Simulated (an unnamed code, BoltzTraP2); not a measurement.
# Carriers in RbAgI2 (invented, CuAu-ordered zincblende type), part 2 of 4

Aim: where do the bands of RbAgI2 (invented, CuAu-ordered zincblende type) have their extrema, how heavy are electrons and holes, and what Seebeck coefficient follows?

unnamed code; DFT PBE, scalar-relativistic, plane waves, PAW.

So far, gap on the ground-state mesh (eV): step 2 (a first look on a coarse mesh) 2.28; step 3 (relaxing cell and atoms) 2.23; step 4 (relaxing cell and atoms, k-mesh 6×6×4, smearing width 0.02 eV) 2.19. The relaxed cell has a = 5.123, c = 7.713 Å (conventional setting).

### 5. Tight relaxation

The runs that follow take small differences, which need a base closer to rest than an ordinary relaxation gives.

Contents of input.yaml:

```yaml
crystal:
  lattice:
    - [5.1231730453, 0.0, 0.0]
    - [0.0, 5.1231730453, 0.0]
    - [0.0, 0.0, 7.7130947545]
  atoms:
    - { symbol: Rb, position: [0.0, 0.0, 0.0] }
    - { symbol: Ag, position: [0.5, 0.5, 0.5] }
    - { symbol: I, position: [0.0, 0.5, 0.3190830798] }
    - { symbol: I, position: [0.5, 0.0, 0.6809169202] }
kpoints:
  mp_grid: { grid: [6, 6, 4] }
hamiltonian:
  xc: pbe
scf:
  occupations: { method: fixed }
output:
  forces: true
  stress: true
  eigenvalues: true
relax:
  adjacent_minimum: "off"
  f_tol: 0.001
  max_steps: 60
  cell: { stress_tol: 0.01 }
```

Started as:

```sh
$ dft run input.yaml --threads 2 --pin off --max-ram 5120MiB --backend cpu --events-out ev --progress --plain --runs-dir out
```

Numbers of over 12 decimals in the logs are rounded to 6 here.

Output:

```text
[...]
Crystal: 4 atoms, lattice volume = 202.445 Å³
Basis set: ecut = 420 eV, 3961 PW (Γ), exchange–correlation on 72×72×108 points (8 copies of the dense FFT grid, shifted against one another)
Bands: 38, of which v1, the nominal top of the filled ones, is band 31 counted from 1 (30 counted from 0)
Symmetry: 8 space group operations
[...]
--- Relaxed structure (1 steps of the walk, 1 accepted, 1 SCFs on fresh bases) ---
[...]
cell:  # Å, volume = 202.4448 Å³
    - [5.1231730453, 0.0, 0.0]
    - [0.0, 5.1231730453, 0.0]
    - [0.0, 0.0, 7.7130947545]
  atoms:
    - { symbol: Rb, position: [0.0, 0.0, 0.0] }
    - { symbol: Ag, position: [0.5, 0.5, 0.5] }
    - { symbol: I, position: [0.0, 0.5, 0.3190830798] }
    - { symbol: I, position: [0.5, 0.0, 0.6809169202] }
[key lines of the parts left out:]
SCF converged after 8 iterations
Free energy (F): -25886.975089 eV
Fermi energy:    2.576999 eV
P = ⅓ Tr σ = -0.0010 GPa (-0.010 kbar)
```

The job ended after 7.6 s (2 threads of AMD EPYC 9R45, shared host; peak memory 0.6 GiB).

Little changed from the start: no atom moved by 0.005 Å and no cell edge by 0.1 %.

### 6. Band mesh and path

Transport needs the bands over the whole zone. They are solved at fixed density on 12×12×8 points, with empty bands.

input.yaml, the sections that differ from step 5:

```yaml
kpoints:
  mp_grid: { grid: [6, 6, 4] }
  band_path:
    path:
      - [[0.0, 0.0, 0.0], [0.0, 0.5, 0.0], [0.5, 0.5, 0.0], [0.0, 0.0, 0.0], [0.0, 0.0, 0.5], [0.0, 0.5, 0.5], [0.5, 0.5, 0.5], [0.0, 0.0, 0.5]]
      - [[0.0, 0.5, 0.0], [0.0, 0.5, 0.5]]
      - [[0.5, 0.5, 0.0], [0.5, 0.5, 0.5]]
    npoints: 8
scf:
  occupations: { method: gaussian, width: 0.01 }
  n_extra_bands: 10
output:
  eigenvalues: true
  boltztrap: { nscf_kmesh: [12, 12, 8] }
checkpoint:
  read: start.run
  write: ck
  compress: false
  write_wavefunctions: false
  write_every: 100000
# crystal, hamiltonian: as in step 5
# relax: removed
```

Output:

```text
Warning: checkpoint.read: basis.xc_grid differs: saved 2, current 1 (points along each axis for each point of the dense box; where the key is left out runs that use forces, runs that use the stress, dielectric runs by a finite field, finite-displacement phonons, runs of phonons.displacement_patterns under a GGA or a meta-GGA, phonons by method: dfpt, dielectric runs by the response, runs on support functions, runs on [...]
[...]
Crystal: 4 atoms, lattice volume = 202.445 Å³
Basis set: ecut = 420 eV, 3961 PW (Γ)
Bands: 41, of which v1, the nominal top of the filled ones, is band 31 counted from 1 (30 counted from 0)
Symmetry: 8 space group operations
[...]
k-points: 30 of 144 (time reversal used)
[...]
SCF iter   3: F=-25886.975127 eV  HF=-25886.975127 eV  |F-HF|=8.22e-10  |Δ(HF+E_count)|=  6.55e-11  Δρ=7.18e-7  dr2=8.04e-10  ethr=4.10e-12  ⟨swp⟩=1.0  Hψ=2739  notcnv=0
SCF 1 converged in 3 iterations: F = -25886.975127 eV  dr2 = 8.04e-10
[...]
NSCF: frozen V_eff on 75 k-points
[...]
SCF converged after 3 iterations
Free energy (F): -25886.975127 eV
[...]
Internal energy: -25886.975127 eV  (E = F + TS)
E sigma→0 (E₀):  -25886.975127 eV
Fermi energy:    3.672996 eV
[...]
--- Band table (eV; the first three rows and the last of 30) ---
  k-point 0: bands = [... 27 lower, 1.4811, 2.4851, 2.5011, 2.5011, 4.7689, 6.6387, 7.3342, 8.1569, ... 6 higher]
  k-point 1: bands = [... 27 lower, 1.4631, 2.3471, 2.5252, 2.5252, 5.1060, 6.6988, 7.4036, 8.0076, ... 6 higher]
  k-point 2: bands = [... 27 lower, 1.4459, 2.2204, 2.5487, 2.5487, 5.5560, 6.5209, 7.5979, 8.0741, ... 6 higher]
  k-point 29: bands = [... 27 lower, 1.3822, 1.6165, 1.8050, 1.8562, 7.5668, 7.5668, 7.7584, 7.7748, ... 6 higher]
```

Wall time 22 s (2 threads); peak memory 0.87 GiB; 43 s of CPU time.

Electronic bands along the path, in eV, zero at the Fermi level of the run; v1 is the highest filled band, c1 the lowest empty one:

```
    point     v4     v3     v2     v1    c1    c2    c3    c4
        Γ  -2.19  -1.19  -1.17  -1.17  1.10  2.97  3.66  4.48
  halfway  -1.96  -1.68  -1.25  -1.17  1.86  3.42  3.96  4.70
        X  -1.90  -1.60  -1.48  -1.26  2.44  3.69  4.05  5.00
  halfway  -2.08  -1.94  -1.71  -1.40  3.24  3.63  3.66  4.73
        M  -2.29  -2.05  -1.78  -1.72  3.08  3.65  3.65  5.20
  halfway  -2.28  -1.74  -1.63  -1.21  2.67  3.56  4.04  4.94
        Γ  -2.19  -1.19  -1.17  -1.17  1.10  2.97  3.66  4.48
  halfway  -2.21  -1.33  -1.15  -1.15  1.43  3.03  3.73  4.33
        Z  -2.23  -1.45  -1.12  -1.12  1.88  2.85  3.92  4.40
  halfway  -1.98  -1.55  -1.22  -1.22  2.19  3.19  4.32  4.63
        R  -1.69  -1.60  -1.47  -1.23  2.15  3.82  4.61  4.74
  halfway  -2.09  -1.82  -1.74  -1.42  3.19  4.09  4.29  4.44
        A  -2.29  -2.06  -1.87  -1.82  3.89  3.89  4.08  4.10
  halfway  -2.26  -1.67  -1.54  -1.26  3.10  3.30  4.21  4.72
        Z  -2.23  -1.45  -1.12  -1.12  1.88  2.85  3.92  4.40
jump to X  -1.90  -1.60  -1.48  -1.26  2.44  3.69  4.05  5.00
  halfway  -1.79  -1.60  -1.48  -1.24  2.28  3.77  4.31  4.78
        R  -1.69  -1.60  -1.47  -1.23  2.15  3.82  4.61  4.74
jump to M  -2.29  -2.05  -1.78  -1.72  3.08  3.65  3.65  5.20
  halfway  -2.29  -2.05  -1.83  -1.77  3.37  3.76  3.76  4.86
        A  -2.29  -2.06  -1.87  -1.82  3.89  3.89  4.08  4.10
```

On this path the gap is indirect, 2.17 eV, with the valence top between M and Γ and the conduction bottom at Γ. The least direct gap is 2.27 eV.

### 7. Locating the extrema

An extremum need not lie on a mesh point. Small steps around each candidate give slope and curvature, and a Newton step moves towards the true extremum.

input.yaml, the sections that differ from step 6:

```yaml
kpoints:
  mp_grid: { grid: [6, 6, 4] }
output:
  eigenvalues: true
  eigenstates:
    kpoints:
      - [0.083333333, 0.083333333, 0.0]
      - [0.124846931, 0.083333333, 0.0]
      - [0.083333333, 0.124846931, 0.0]
      - [0.083333333, 0.083333333, 0.0625]
      - [0.11268788, 0.11268788, 0.0]
      - [0.11268788, 0.053978787, 0.0]
      - [0.11268788, 0.083333333, 0.044194174]
      - [0.11268788, 0.083333333, -0.044194174]
      - [0.083333333, 0.11268788, 0.044194174]
      - [0.083333333, 0.11268788, -0.044194174]
      - [0.041819735, 0.083333333, 0.0]
      - [0.083333333, 0.041819735, 0.0]
      - [0.083333333, 0.083333333, -0.0625]
      - [0.053978787, 0.053978787, 0.0]
      - [0.053978787, 0.11268788, 0.0]
      - [0.053978787, 0.083333333, -0.044194174]
      - [0.053978787, 0.083333333, 0.044194174]
      - [0.083333333, 0.053978787, -0.044194174]
      - [0.083333333, 0.053978787, 0.044194174]
# crystal, hamiltonian, scf, checkpoint: as in step 6
```

Output:

```text
[...]
Crystal: 4 atoms, lattice volume = 202.445 Å³
Basis set: ecut = 420 eV, 3961 PW (Γ)
Bands: 41, of which v1, the nominal top of the filled ones, is band 31 counted from 1 (30 counted from 0)
Symmetry: 8 space group operations
[...]
k-points: 30 of 144 (time reversal used)
[...]
SCF iter   3: F=-25886.975127 eV  HF=-25886.975127 eV  |F-HF|=8.22e-10  |Δ(HF+E_count)|=  6.55e-11  Δρ=7.18e-7  dr2=8.04e-10  ethr=4.10e-12  ⟨swp⟩=1.0  Hψ=2739  notcnv=0
SCF 1 converged in 3 iterations: F = -25886.975127 eV  dr2 = 8.04e-10
[...]
SCF converged after 3 iterations
Free energy (F): -25886.975127 eV
[...]
Internal energy: -25886.975127 eV  (E = F + TS)
E sigma→0 (E₀):  -25886.975127 eV
Fermi energy:    3.672996 eV
[...]
--- Band table (eV; the first three rows and the last of 30) ---
  k-point 0: bands = [... 27 lower, 1.4811, 2.4851, 2.5011, 2.5011, 4.7689, 6.6387, 7.3342, 8.1569, ... 6 higher]
  k-point 1: bands = [... 27 lower, 1.4631, 2.3471, 2.5252, 2.5252, 5.1060, 6.6988, 7.4036, 8.0076, ... 6 higher]
  k-point 2: bands = [... 27 lower, 1.4459, 2.2204, 2.5487, 2.5487, 5.5560, 6.5209, 7.5979, 8.0741, ... 6 higher]
  k-point 29: bands = [... 27 lower, 1.3822, 1.6165, 1.8050, 1.8562, 7.5668, 7.5668, 7.7584, 7.7748, ... 6 higher]
```

It took 5.6 s on 2 threads; peak memory 0.54 GiB; 11 s of CPU time.

### 8. Search between mesh points

input.yaml, the sections that differ from step 7:

```yaml
output:
  eigenvalues: true
  eigenstates:
    kpoints:
      - [0.118333508, 0.118333508, 0.0]
      - [0.132171374, 0.118333508, 0.0]
      - [0.118333508, 0.132171374, 0.0]
      - [0.118333508, 0.118333508, 0.020833333]
      - [0.128118357, 0.128118357, 0.0]
      - [0.128118357, 0.108548659, 0.0]
      - [0.128118357, 0.118333508, 0.014731391]
      - [0.128118357, 0.118333508, -0.014731391]
      - [0.118333508, 0.128118357, 0.014731391]
      - [0.118333508, 0.128118357, -0.014731391]
      - [0.104495642, 0.118333508, 0.0]
      - [0.118333508, 0.104495642, 0.0]
      - [0.118333508, 0.118333508, -0.020833333]
      - [0.108548659, 0.108548659, 0.0]
      - [0.108548659, 0.128118357, 0.0]
      - [0.108548659, 0.118333508, -0.014731391]
      - [0.108548659, 0.118333508, 0.014731391]
      - [0.118333508, 0.108548659, -0.014731391]
      - [0.118333508, 0.108548659, 0.014731391]
# crystal, kpoints, hamiltonian, scf, checkpoint: as in step 7
```

Output:

```text
[...]
Crystal: 4 atoms, lattice volume = 202.445 Å³
Basis set: ecut = 420 eV, 3961 PW (Γ)
Bands: 41, of which v1, the nominal top of the filled ones, is band 31 counted from 1 (30 counted from 0)
Symmetry: 8 space group operations
[...]
k-points: 30 of 144 (time reversal used)
[...]
--- Band table (eV; the first three rows and the last of 30) ---
  k-point 0: bands = [... 27 lower, 1.4811, 2.4851, 2.5011, 2.5011, 4.7689, 6.6387, 7.3342, 8.1569, ... 6 higher]
  k-point 1: bands = [... 27 lower, 1.4631, 2.3471, 2.5252, 2.5252, 5.1060, 6.6988, 7.4036, 8.0076, ... 6 higher]
  k-point 2: bands = [... 27 lower, 1.4459, 2.2204, 2.5487, 2.5487, 5.5560, 6.5209, 7.5979, 8.0741, ... 6 higher]
  k-point 29: bands = [... 27 lower, 1.3822, 1.6165, 1.8050, 1.8562, 7.5668, 7.5668, 7.7584, 7.7748, ... 6 higher]
[key lines of the parts left out:]
SCF converged after 3 iterations
Free energy (F): -25886.975127 eV
Fermi energy:    3.672996 eV
```

It took 5.5 s on 2 threads; peak memory 0.57 GiB; 11 s of CPU time.

### 9. Curvature at the band edges

Central differences along 13 directions give the curvature at each extremum. Two step lengths are used, which the caption names.

input.yaml, the sections that differ from step 8:

```yaml
output:
  eigenvalues: true
  eigenstates:
    kpoints:
      - [0.0, 0.0, 0.0]
      - [0.006523027, 0.0, 0.0]
      - [0.0, 0.006523027, 0.0]
      - [0.0, 0.0, 0.009820617]
      - [0.004612476, 0.004612476, 0.0]
      - [0.004612476, -0.004612476, 0.0]
      - [0.004612476, 0.0, 0.006944225]
      - [0.004612476, 0.0, -0.006944225]
      [... 151 more points cut here ...]
# crystal, kpoints, hamiltonian, scf, checkpoint: as in step 8
```

Output:

```text
[...]
Crystal: 4 atoms, lattice volume = 202.445 Å³
Basis set: ecut = 420 eV, 3961 PW (Γ)
Bands: 41, of which v1, the nominal top of the filled ones, is band 31 counted from 1 (30 counted from 0)
Symmetry: 8 space group operations
[...]
k-points: 30 of 144 (time reversal used)
[...]
SCF iter   3: F=-25886.975127 eV  HF=-25886.975127 eV  |F-HF|=8.22e-10  |Δ(HF+E_count)|=  6.55e-11  Δρ=7.18e-7  dr2=8.04e-10  ethr=4.10e-12  ⟨swp⟩=1.0  Hψ=2739  notcnv=0
SCF 1 converged in 3 iterations: F = -25886.975127 eV  dr2 = 8.04e-10
[...]
SCF converged after 3 iterations
Free energy (F): -25886.975127 eV
[...]
Internal energy: -25886.975127 eV  (E = F + TS)
E sigma→0 (E₀):  -25886.975127 eV
Fermi energy:    3.672996 eV
[...]
--- Band table (eV; the first three rows and the last of 30) ---
  k-point 0: bands = [... 27 lower, 1.4811, 2.4851, 2.5011, 2.5011, 4.7689, 6.6387, 7.3342, 8.1569, ... 6 higher]
  k-point 1: bands = [... 27 lower, 1.4631, 2.3471, 2.5252, 2.5252, 5.1060, 6.6988, 7.4036, 8.0076, ... 6 higher]
  k-point 2: bands = [... 27 lower, 1.4459, 2.2204, 2.5487, 2.5487, 5.5560, 6.5209, 7.5979, 8.0741, ... 6 higher]
  k-point 29: bands = [... 27 lower, 1.3822, 1.6165, 1.8050, 1.8562, 7.5668, 7.5668, 7.7584, 7.7748, ... 6 higher]
```

Run time: 21 s. Hardware: 2 threads; peak memory 0.92 GiB.

Numbers from this step:

- gap: 2.171 eV
- least direct gap at the extrema: 2.268 eV

Principal masses from central differences at 0.008 and 0.03 1/Å; none where several bands meet, where no mass tensor could be fitted or where the gap at the point is too small for a parabola. Band extrema:

```
      band     point      k1      k2    k3  valleys in the zone  degeneracy  E - E_VBM (eV)  direct gap there (eV)  m1 (m_e)  m2 (m_e)  m3 (m_e)  DOS mass of one valley (m_e)  conductivity mass (m_e)  non-parabolicity (1/eV)
conduction         Γ       0       0     0                    1           1           2.171                  2.268       0.3       0.3     0.405                         0.331                    0.328                        -
   valence  Γ-M 0.23  0.1168  0.1168     0                    4           1               0                   2.63      1.36      1.39      3.03                          1.79                     1.68                        -
   valence         Z       0       0  -0.5                    1           2         -0.0488                  3.007         -         -         -                             -                        -                        -
```

Cartesian directions of the cell. Directional masses, by row:

```
      band     point  branch from the edge  offset from the edge (eV)  m along 100 (m_e)  m along 010 (m_e)  m along 001 (m_e)  m along 110 (m_e)  m along 101 (m_e)  m along 011 (m_e)  m along 111 (m_e)
conduction         Γ                     1                          0                0.3                0.3              0.405                0.3              0.344              0.344              0.328
   valence  Γ-M 0.23                     1                          0               1.37               1.37               3.03               1.39               1.89               1.89               1.69
   valence         Z                     1                          0               3.82               3.82               5.55               4.23               4.52               4.52               4.66
   valence         Z                     2                          0                1.1                1.1               5.55               1.06               1.83               1.83               1.45
```

The band alignment (eV, zero at the valence-band maximum):

```
                  energy (eV)
    conduction Γ         2.17
valence Γ-M 0.23         0.00
       valence Z        -0.05
       valence Z        -0.05
```

The refined gap is 2.171 eV, 21 meV under the value on the ground-state mesh, which misses an extremum. Spin–orbit coupling is left out, and with these heavy atoms it can move the edges and change the masses.

(Part 2 of 4 ends here.)

[Launcher and loader lines and one remark on files are left out of these logs.]

[Logs are printed without paths, hosts, clocks, repeated set-up lines and the standing remarks that a program may print on its own settings, such as how far it seeks lower states.]

[Hosts, paths, dates, database ids (printed as entryN), source tags and the programs' standing remarks are cut or masked in the printed files.]
